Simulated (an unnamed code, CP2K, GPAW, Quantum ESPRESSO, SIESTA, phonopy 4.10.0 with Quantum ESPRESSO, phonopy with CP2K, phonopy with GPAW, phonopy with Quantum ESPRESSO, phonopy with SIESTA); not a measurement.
# LiGeCl3 (Pm-3m): frozen phonons in the unit cell

Is this structure of LiGeCl3 (Pm-3m) stable at the zone centre, and do the programs agree?

Method: DFT LDA, scalar-relativistic, plane waves, PseudoDojo norm-conserving pseudopotentials (first level), in Quantum ESPRESSO 7.5.

The structure was built from a prototype and need not be the compound's stable phase.

## Step 1: The structure

It takes space group Pm-3m (No. 221, cubic). The conventional cell has a = 5.312 Å, b = 5.312 Å, c = 5.312 Å, α = 90.00°, β = 90.00°, γ = 90.00°. Nearest to Li lie 12 Cl at 3.76 Å. Nearest to Ge lie 6 Cl at 2.66 Å. Nearest to Cl lie 2 Ge at 2.66 Å. Farther neighbours and most contacts between anions are not listed.

Coordinates:

```cif
data_structure
_symmetry_space_group_name_H-M 'P 1'
_symmetry_Int_Tables_number 1
_cell_length_a 5.3116
_cell_length_b 5.3116
_cell_length_c 5.3116
_cell_angle_alpha 90.000
_cell_angle_beta 90.000
_cell_angle_gamma 90.000
_cell_volume 149.86
loop_
_atom_site_label
_atom_site_type_symbol
_atom_site_fract_x
_atom_site_fract_y
_atom_site_fract_z
_atom_site_occupancy
Li1 Li 0.00000 0.00000 0.00000 1
Ge2 Ge 0.50000 0.50000 0.50000 1
Cl3 Cl 0.50000 0.50000 0.00000 1
Cl4 Cl 0.50000 0.00000 0.50000 1
Cl5 Cl 0.00000 0.50000 0.50000 1
```

## Step 2: A first look

A cheap run with smearing and empty bands tells whether the crystal has a gap, which sets the smearing width and the k meshes later on.

This step: DFT LDA, scalar-relativistic, plane waves, PAW; PAW set soft_1 (unnamed code).

The input, input.yaml:

```yaml
crystal:
  lattice:
    - [5.3116, 0.0, 0.0]
    - [0.0, 5.3116, 0.0]
    - [0.0, 0.0, 5.3116]
  atoms:
    - { symbol: Li, position: [0.0, 0.0, 0.0] }
    - { symbol: Ge, position: [0.5, 0.5, 0.5] }
    - { symbol: Cl, position: [0.5, 0.5, 0.0] }
    - { symbol: Cl, position: [0.5, 0.0, 0.5] }
    - { symbol: Cl, position: [0.0, 0.5, 0.5] }
kpoints:
  mp_grid: { grid: [4, 4, 4] }
hamiltonian:
  xc: lda
  pseudopotentials: { kind: paw, paw: { folder: soft_1 }, xc_functional: pbe }
scf:
  occupations: { method: gaussian, width: 0.1 }
output:
  forces: true
  stress: true
  eigenvalues: true
```

On the command line:

```
dft run input.yaml --threads 4 --pin off --max-ram 9216MiB --backend cpu --events-out ev --progress --plain --runs-dir out
```

Numbers of over 12 decimals in the logs are rounded to 6 here.

What it wrote:

```text
Engine: dft, aarch64-unknown-linux-gnu
Pseudopotentials: kind: paw
Pseudopotential: Li, paw, valence charge 3, recommended cutoff 420 eV (normal), soft_1/Li.paw
Pseudopotential: Ge, paw, valence charge 14, recommended cutoff 420 eV (normal), soft_1/Ge.paw
Pseudopotential: Cl, paw, valence charge 7, recommended cutoff 420 eV (normal), soft_1/Cl.paw
Functional definition: SPW92
  exchange = slater_x
  correlation = pw_c
Crystal: 5 atoms, lattice volume = 149.857 Å³
Basis set: ecut = 420 eV, 2945 PW (Γ)
Bands: 24, of which v1, the nominal top of the filled ones, is band 19 counted from 1 (18 counted from 0)
Symmetry: 48 space group operations
Space group: Pm-3m (ITA 221), of the structure as read, at distance tolerance 5.3e-5 Å
k-points: 10 of 64
Non-local potential: Li, projectors of the file, l = 0: 3, l = 1: 2, l = 2: 1
Non-local potential: Ge, projectors of the file, l = 0: 2, l = 1: 2, l = 2: 3, l = 3: 1
[...]
--- Forces (eV/Å), atoms counted from 1 ---
  atom   1  Li    -0.00000000     0.00000000     0.00000000
  atom   2  Ge    -0.00000000     0.00000000     0.00000000
  atom   3  Cl     0.00000000     0.00000000     0.00000000
  atom   4  Cl    -0.00000000    -0.00000000     0.00000000
  atom   5  Cl     0.00000000     0.00000000     0.00000000
  max |Σ_I F_I| component: 1.36e-29 eV/Å
--- Stress (GPa, compression-positive) ---
       -3.525445      -0.000000       0.000000
       -0.000000      -3.525445       0.000000
        0.000000      -0.000000      -3.525445
  P = ⅓ Tr σ = -3.5254 GPa (-35.254 kbar)
--- Band table (eV; the first three rows and the last of 10) ---
  k-point 0: bands = [... 15 lower, -0.5037, -0.4679, -0.4679, -0.4679, 3.7694, 7.6984, 7.6984, 7.6984, ... 1 higher]
  k-point 1: bands = [... 15 lower, -0.5719, -0.4729, -0.4729, -0.3889, 4.2777, 5.9550, 6.7463, 7.3166, ... 1 higher]
  k-point 2: bands = [... 15 lower, -0.6375, -0.4630, -0.4630, 0.3283, 4.1825, 5.2811, 5.5793, 7.2355, ... 1 higher]
  k-point 9: bands = [... 15 lower, 0.0458, 0.0458, 0.0458, 2.3012, 3.2333, 3.2333, 3.2333, 4.7379, ... 1 higher]
[key lines of the parts left out:]
SCF converged after 9 iterations
Free energy (F): -7553.811700 eV
Fermi energy:    2.761514 eV
```

Wall time 0.91 s (4 threads of Arm Neoverse V1, shared host); peak memory 0.38 GiB.

Worked out from the results:

```
pressure          : -3.525 GPa
gap on the k-mesh : 0.9321 eV
volume per atom   : 29.97 Å³
```

A gap of 0.93 eV opens on this mesh, so the crystal is taken as an insulator; the start stands at -3.5 GPa.

## Step 3: The level's own cell, Quantum ESPRESSO LDA

A level has its own equilibrium cell, which is sought here; levels that aren't relaxed below take the first one's cell. Plane waves with PseudoDojo NC potentials: the basis doesn't move with the atoms and converges with the cutoff.

This step: DFT LDA, scalar-relativistic, plane waves, PseudoDojo norm-conserving pseudopotentials (Quantum ESPRESSO 7.5).

The input, relax.py:

```python
import os
import numpy as np
from ase.io import read, write
from ase.calculators.espresso import Espresso, EspressoProfile
from ase.constraints import FixSymmetry
from ase.optimize import BFGS
from ase.filters import FrechetCellFilter

def calculator(label):
    return Espresso(profile=EspressoProfile(command='mpirun -n 4 pw.x -nk 4', pseudo_dir=os.path.abspath('pseudo')), directory=label,
                    pseudopotentials={'Li': 'Li.upf', 'Ge': 'Ge.upf', 'Cl': 'Cl.upf'}, kpts=(4, 4, 4),
                    input_data=dict(ecutwfc=81.0, ecutrho=324.0, occupations='smearing', smearing='gaussian', degauss=0.002, conv_thr=1e-10,
                                    mixing_beta=0.7, electron_maxstep=200, tprnfor=True, tstress=True))

atoms = read('POSCAR')
atoms.set_constraint(FixSymmetry(atoms, symprec=1e-3))
atoms.calc = calculator('relax')
opt = BFGS(FrechetCellFilter(atoms), trajectory='relax.traj')
if not opt.run(fmax=0.002, steps=80):
    raise RuntimeError('relaxation not converged')
print('cell', atoms.cell.cellpar().round(4), 'volume per atom', round(atoms.get_volume() / len(atoms), 4))
```

The input, POSCAR:

```
Li Ge Cl
 1.0000000000000000
     5.3116000000000003    0.0000000000000000    0.0000000000000000
     0.0000000000000000    5.3116000000000003    0.0000000000000000
     0.0000000000000000    0.0000000000000000    5.3116000000000003
 Li  Ge  Cl 
   1   1   3
Direct
  0.0000000000000000  0.0000000000000000  0.0000000000000000
  0.5000000000000000  0.5000000000000000  0.5000000000000000
  0.5000000000000000  0.5000000000000000  0.0000000000000000
  0.5000000000000000  0.0000000000000000  0.5000000000000000
  0.0000000000000000  0.5000000000000000  0.5000000000000000
```

On the command line:

```
python relax.py
```

What it wrote:

```text
[clock times left out]
Step          Energy          fmax
BFGS:    0    -3964.892280        0.661020
BFGS:    1    -3964.910684        0.638596
BFGS:    2    -3965.136224        0.089285
BFGS:    3    -3965.139905        0.014042
BFGS:    4    -3965.139999        0.000215
cell [ 5.0652  5.0652  5.0652 90.     90.     90.    ] volume per atom 25.9903
```

Step by step:

```
step  energy less that of the first step (eV)  volume (Å³)
   1                                   0.0000       149.86
   2                                  -0.0184       149.01
   3                                  -0.2439       132.16
   4                                  -0.2476       129.61
   5                                  -0.2477       129.95
```

| conventional cell, symmetrised | before | after | change |
| --- | --- | --- | --- |
| a (Å) | 5.312 | 5.065 | -4.6 % |
| b (Å) | 5.312 | 5.065 | -4.6 % |
| c (Å) | 5.312 | 5.065 | -4.6 % |
| volume (Å³/atom) | 29.97 | 25.99 | -13.3 % |

Final coordinates:

```xyz
5
Lattice="5.0652 0.0000 0.0000 0.0000 5.0652 0.0000 0.0000 0.0000 5.0652" Properties=species:S:1:pos:R:3 pbc="T T T"
Li    0.0000    0.0000    0.0000
Ge    2.5326    2.5326    2.5326
Cl    2.5326    2.5326    0.0000
Cl    2.5326    0.0000    2.5326
Cl    0.0000    2.5326    2.5326
```

Numbers from this step:

| Property | Result |
| --- | --- |
| volume per atom | 25.99 Å³ |

The cutoff is raised for this step, since the stress converges more slowly than the forces and a low one would shrink the cell.

## Step 4: Displaced cells, Quantum ESPRESSO LDA (own cell)

At the zone centre all cells move alike, so single atoms of the unit cell are moved, by 0.02 Å along the few directions that symmetry leaves unlike.

The input, forces.py:

```python
import os
import numpy as np
from ase.io import read, write
from ase.calculators.espresso import Espresso, EspressoProfile
from glob import glob

def calculator(label):
    return Espresso(profile=EspressoProfile(command='mpirun -n 4 pw.x -nk 4', pseudo_dir=os.path.abspath('pseudo')), directory=label,
                    pseudopotentials={'Li': 'Li.upf', 'Ge': 'Ge.upf', 'Cl': 'Cl.upf'}, kpts=(4, 4, 4),
                    input_data=dict(ecutwfc=70.0, ecutrho=280.0, occupations='smearing', smearing='gaussian', degauss=0.002, conv_thr=1e-10,
                                    mixing_beta=0.7, electron_maxstep=200, tprnfor=True, tstress=False))

forces = []
for name in sorted(glob('POSCAR-*')):
    atoms = read(name, format='vasp')
    atoms.calc = calculator(name.replace('POSCAR', 'disp'))
    forces.append(atoms.get_forces())
    print(name, 'energy', round(atoms.get_potential_energy(), 6), 'eV  largest force', round(float(abs(forces[-1]).max()), 5), 'eV/A', flush=True)
np.save('forces.npy', np.array(forces))
```

The input, POSCAR:

```
Li Ge Cl
 1.0000000000000000
     5.0651637000000003    0.0000000000000000    0.0000000000000000
     0.0000000000000000    5.0651637000000003    0.0000000000000000
     0.0000000000000000    0.0000000000000000    5.0651637000000003
 Li  Ge  Cl 
   1   1   3
Direct
  0.0000000000000000  0.0000000000000000  0.0000000000000000
  0.5000000000000000  0.5000000000000000  0.5000000000000000
  0.5000000000000000  0.5000000000000000  0.0000000000000000
  0.5000000000000000  0.0000000000000000  0.5000000000000000
  0.0000000000000000  0.5000000000000000  0.5000000000000000
```

The input, displace.py:

```python
import phonopy
from phonopy.interface.calculator import read_crystal_structure, write_supercells_with_displacements

cell, info = read_crystal_structure('POSCAR', interface_mode='vasp')
ph = phonopy.Phonopy(cell, supercell_matrix=[1, 1, 1], primitive_matrix='P')
ph.generate_displacements(distance=0.02)
write_supercells_with_displacements('vasp', ph.supercell, ph.supercells_with_displacements)
ph.save('phonopy_disp.yaml')
print(len(ph.supercells_with_displacements), 'displaced supercells of', len(ph.supercell), 'atoms')
```

On the command line:

```
python displace.py
python forces.py
```

What it wrote:

```text
POSCAR-001 energy -3965.126006 eV  largest force 0.0156 eV/A
POSCAR-002 energy -3965.125755 eV  largest force 0.00975 eV/A
POSCAR-003 energy -3965.126107 eV  largest force 0.02257 eV/A
```

The largest force components lie between 0.0097 and 0.023 eV/Å.

## Step 5: Force constants by phonopy, Quantum ESPRESSO LDA (own cell)

Forces over shifts give the constants, symmetry fills in the rest, and the drift of the forces is removed so that the acoustic modes vanish at Γ.

The input, phonons.py:

```python
import numpy as np
import phonopy

ph = phonopy.load('phonopy_disp.yaml', produce_fc=False, is_nac=False)
f = np.load('forces.npy')
ph.forces = f - f.mean(axis=1, keepdims=True)
ph.produce_force_constants()
ph.symmetrize_force_constants()
ph.run_qpoints([[0, 0, 0]])
print('THz', np.round(ph.qpoints.frequencies[0], 3))
ph.set_irreps([0, 0, 0], degeneracy_tolerance=0.05)
ph.show_irreps()
```

On the command line:

```
python phonons.py
```

What it wrote:

```text
THz [-5.813 -5.813 -5.813 -3.782 -3.782 -3.782 -1.561 -1.561 -1.561 -0.
  0.     0.     1.701  1.701  1.701]

-------------------------------
  Irreducible representations
-------------------------------
q-point: [0. 0. 0.]
Point group: m-3m
Point group at q-point: m-3m

Original rotation matrices:

     1         2         3         4         5         6
 --------  --------  --------  --------  --------  --------
  1  0  0  -1  0  0   0 -1  0   0  1  0  -1  0  0   1  0  0
  0  1  0   0 -1  0   1  0  0  -1  0  0   0 -1  0   0  1  0
  0  0  1   0  0 -1   0  0  1   0  0 -1   0  0  1   0  0 -1

     7         8         9        10        11        12
 --------  --------  --------  --------  --------  --------
  0  1  0   0 -1  0   1  0  0  -1  0  0   0 -1  0   0  1  0
 -1  0  0   1  0  0   0 -1  0   0  1  0  -1  0  0   1  0  0
  0  0  1   0  0 -1   0  0 -1   0  0  1   0  0 -1   0  0  1

    13        14        15        16        17        18
 --------  --------  --------  --------  --------  --------
 -1  0  0   1  0  0   0  1  0   0 -1  0   0  0  1   0  0 -1
  0  1  0   0 -1  0   1  0  0  -1  0  0   1  0  0  -1  0  0
  0  0 -1   0  0  1   0  0 -1   0  0  1   0  1  0   0 -1  0

    19        20        21        22        23        24
 --------  --------  --------  --------  --------  --------
  0  0  1   0  0 -1   0  0  1   0  0 -1   0  0  1   0  0 -1
  0 -1  0   0  1  0  -1  0  0   1  0  0   0  1  0   0 -1  0
  1  0  0  -1  0  0   0 -1  0   0  1  0  -1  0  0   1  0  0

    25        26        27        28        29        30
 --------  --------  --------  --------  --------  --------
  0  0 -1   0  0  1   0  0 -1   0  0  1   0  0 -1   0  0  1
  1  0  0  -1  0  0   0 -1  0   0  1  0  -1  0  0   1  0  0
  0 -1  0   0  1  0  -1  0  0   1  0  0   0  1  0   0 -1  0

    31        32        33        34        35        36
 --------  --------  --------  --------  --------  --------
  0  0 -1   0  0  1   0  1  0   0 -1  0   1  0  0  -1  0  0
[...]
37        38        39        40        41        42
 --------  --------  --------  --------  --------  --------
[...]
43        44        45        46        47        48
 --------  --------  --------  --------  --------  --------
[...]
Transformation matrix:

 1.000  0.000  0.000
 0.000  1.000  0.000
 0.000  0.000  1.000

Rotation matrices after transformation matrix:

     E         i        C4        S4       C4^2       sgh
 --------  --------  --------  --------  --------  --------
[...]
C4        S4       C4^2       sgh       C2        sgd
 --------  --------  --------  --------  --------  --------
[...]
C4^2       sgh       C2        sgd       C3        S6
 --------  --------  --------  --------  --------  --------
[...]
C2        sgd       C3        S6        C4        S4
 --------  --------  --------  --------  --------  --------
[...]
C3        S6        C2        sgd       C3        S6
 --------  --------  --------  --------  --------  --------
[...]
C4        S4        C3        S6        C4        S4
 --------  --------  --------  --------  --------  --------
[...]
0  1  0   0 -1  0   0  0  1   0  0 -1   0  0  1   0  0 -1
  1  0  0  -1  0  0   1  0  0  -1  0  0   0 -1  0   0  1  0

    C3        S6        C2        sgd       C3        S6
 --------  --------  --------  --------  --------  --------
  0 -1  0   0  1  0  -1  0  0   1  0  0   0 -1  0   0  1  0
  0  0  1   0  0 -1   0  0  1   0  0 -1   0  0 -1   0  0  1
 -1  0  0   1  0  0   0  1  0   0 -1  0   1  0  0  -1  0  0

    C2        sgd       C3        S6        C4        S4
 --------  --------  --------  --------  --------  --------
 -1  0  0   1  0  0   0  1  0   0 -1  0   1  0  0  -1  0  0
  0  0 -1   0  0  1   0  0 -1   0  0  1   0  0 -1   0  0  1
  0 -1  0   0  1  0  -1  0  0   1  0  0   0  1  0   0 -1  0

Character table:

  1 (  -5.813): T1u
    ( 3,   0.0) ( 3, 180.0) ( 1,   0.0) ( 1, 180.0) ( 1, 180.0) ( 1,   0.0)
    ( 1,   0.0) ( 1, 180.0) ( 1, 180.0) ( 1,   0.0) ( 1, 180.0) ( 1,   0.0)
    ( 1, 180.0) ( 1,   0.0) ( 1, 180.0) ( 1,   0.0) ( 0,   0.0) ( 0,   0.0)
    ( 1, 180.0) ( 1,   0.0) ( 0,   0.0) ( 0,   0.0) ( 1,   0.0) ( 1, 180.0)
    ( 0,   0.0) ( 0,   0.0) ( 1, 180.0) ( 1,   0.0) ( 0,   0.0) ( 0,   0.0)
    ( 1,   0.0) ( 1, 180.0) ( 0,   0.0) ( 0,   0.0) ( 1,   0.0) ( 1, 180.0)
    ( 0,   0.0) ( 0,   0.0) ( 1, 180.0) ( 1,   0.0) ( 0,   0.0) ( 0,   0.0)
    ( 1, 180.0) ( 1,   0.0) ( 0,   0.0) ( 0,   0.0) ( 1,   0.0) ( 1, 180.0)

  4 (  -3.782): T1u
    ( 3,   0.0) ( 3, 180.0) ( 1,   0.0) ( 1, 180.0) ( 1, 180.0) ( 1,   0.0)
    ( 1,   0.0) ( 1, 180.0) ( 1, 180.0) ( 1,   0.0) ( 1, 180.0) ( 1,   0.0)
    ( 1, 180.0) ( 1,   0.0) ( 1, 180.0) ( 1,   0.0) ( 0,   0.0) ( 0,   0.0)
    ( 1, 180.0) ( 1,   0.0) ( 0,   0.0) ( 0,   0.0) ( 1,   0.0) ( 1, 180.0)
    ( 0,   0.0) ( 0,   0.0) ( 1, 180.0) ( 1,   0.0) ( 0,   0.0) ( 0,   0.0)
    ( 1,   0.0) ( 1, 180.0) ( 0,   0.0) ( 0,   0.0) ( 1,   0.0) ( 1, 180.0)
    ( 0,   0.0) ( 0,   0.0) ( 1, 180.0) ( 1,   0.0) ( 0,   0.0) ( 0,   0.0)
    ( 1, 180.0) ( 1,   0.0) ( 0,   0.0) ( 0,   0.0) ( 1,   0.0) ( 1, 180.0)

  7 (  -1.561): T2u
[...]
10 (  -0.000): T1u
[...]
13 (   1.701): T1u
    ( 3,   0.0) ( 3, 180.0) ( 1,   0.0) ( 1, 180.0) ( 1, 180.0) ( 1,   0.0)
    ( 1,   0.0) ( 1, 180.0) ( 1, 180.0) ( 1,   0.0) ( 1, 180.0) ( 1,   0.0)
    ( 1, 180.0) ( 1,   0.0) ( 1, 180.0) ( 1,   0.0) ( 0,   0.0) ( 0,   0.0)
    ( 1, 180.0) ( 1,   0.0) ( 0,   0.0) ( 0,   0.0) ( 1,   0.0) ( 1, 180.0)
    ( 0,   0.0) ( 0,   0.0) ( 1, 180.0) ( 1,   0.0) ( 0,   0.0) ( 0,   0.0)
    ( 1,   0.0) ( 1, 180.0) ( 0,   0.0) ( 0,   0.0) ( 1,   0.0) ( 1, 180.0)
    ( 0,   0.0) ( 0,   0.0) ( 1, 180.0) ( 1,   0.0) ( 0,   0.0) ( 0,   0.0)
    ( 1, 180.0) ( 1,   0.0) ( 0,   0.0) ( 0,   0.0) ( 1,   0.0) ( 1, 180.0)
```

Worked out from the results:

| Quantity | Value |
| --- | --- |
| highest optical zone-centre mode (no LO-TO term) | 56.73 cm⁻¹ |
| lowest optical zone-centre mode | -193.9 cm⁻¹ |

No LO-TO term; unit eigenvectors of the mass-weighted matrix. Modes at Γ, with each element's share of the kinetic energy (negative means imaginary):

```
mode  frequency (cm⁻¹)  symmetry  Li %  Ge %  Cl %
   1            -193.9       T1u    75     0    25
   2            -193.9       T1u    75     0    25
   3            -193.9       T1u    75     0    25
   4            -126.1       T1u    17     0    83
   5            -126.1       T1u    17     0    83
   6            -126.1       T1u    17     0    83
   7             -52.1       T2u     0     0   100
   8             -52.1       T2u     0     0   100
   9             -52.1       T2u     0     0   100
  10               0.0       T1u     4    39    57
  11               0.0       T1u     4    39    57
  12               0.0       T1u     4    39    57
  13              56.7       T1u     5    60    35
  14              56.7       T1u     5    60    35
  15              56.7       T1u     5    60    35
```

Displacements in mode 2 (-193.9 cm⁻¹), the largest set to 1:
```
Li1  0.00 -0.75  1.00
Ge2  0.00 -0.01  0.01
Cl3  0.00  0.12  0.11
Cl4  0.00 -0.08 -0.16
Cl5  0.00  0.12 -0.16
```

Displacements in mode 14 (56.7 cm⁻¹), the largest set to 1:
```
Li1  0.12 -0.53 -0.92
Ge2 -0.13  0.57  1.00
Cl3  0.09 -0.38 -0.54
Cl4  0.09 -0.31 -0.66
Cl5  0.07 -0.38 -0.66
```

The lowest optical mode at Γ is imaginary, 194i cm⁻¹.

## Step 6: Displaced cells, GPAW LDA dzp

Atomic orbitals (dzp) on a grid make a smaller and less complete basis than plane waves.

This step: DFT LDA, scalar-relativistic, numerical atomic orbitals (dzp), GPAW PAW setups (GPAW 26.7.0).

The input, forces.py:

```python
import os
import numpy as np
from ase.io import read, write
from gpaw import GPAW, FermiDirac
from glob import glob
from ase.parallel import parprint, world

def calculator(label):
    return GPAW(mode='lcao', basis='dzp', h=0.14, xc='LDA', kpts={'size': (6, 6, 6), 'gamma': True},
                occupations=FermiDirac(0.01), convergence={'density': 1e-7}, maxiter=200, txt=label + '.txt')

forces = []
for name in sorted(glob('POSCAR-*')):
    atoms = read(name, format='vasp')
    atoms.calc = calculator(name.replace('POSCAR', 'disp'))
    forces.append(atoms.get_forces())
    parprint(name, 'energy', round(atoms.get_potential_energy(), 6), 'eV  largest force', round(float(abs(forces[-1]).max()), 5), 'eV/A', flush=True)
if world.rank == 0:
    np.save('forces.npy', np.array(forces))
```

POSCAR is that of step 4.

displace.py is that of step 4.

On the command line:

```
python displace.py
mpirun -n 4 gpaw python forces.py
```

What it wrote:

```text
POSCAR-001 energy -17.627935 eV  largest force 0.01443 eV/A
POSCAR-002 energy -17.627654 eV  largest force 0.02002 eV/A
POSCAR-003 energy -17.627531 eV  largest force 0.03004 eV/A
```

Worked out from the results:

```
net force left over, by displaced cell : 1.10e-4, 0.01105, 0.01282 eV/Å
```

The largest force components lie between 0.014 and 0.030 eV/Å. The forces don't sum to zero: up to 0.013 eV/Å is left over, a ripple of the grid that the frequencies inherit.

(Part 1 of 3 ends here.)

[Host names and launcher messages were left out of these logs when they were recorded.]

[Logs are printed without paths, hosts, clocks, repeated set-up lines and the standing remarks that a program may print on its own settings, such as how far it seeks lower states.]

[Hosts, paths, dates, database ids (printed as entryN), source tags and the programs' standing remarks are cut or masked in the printed files.]
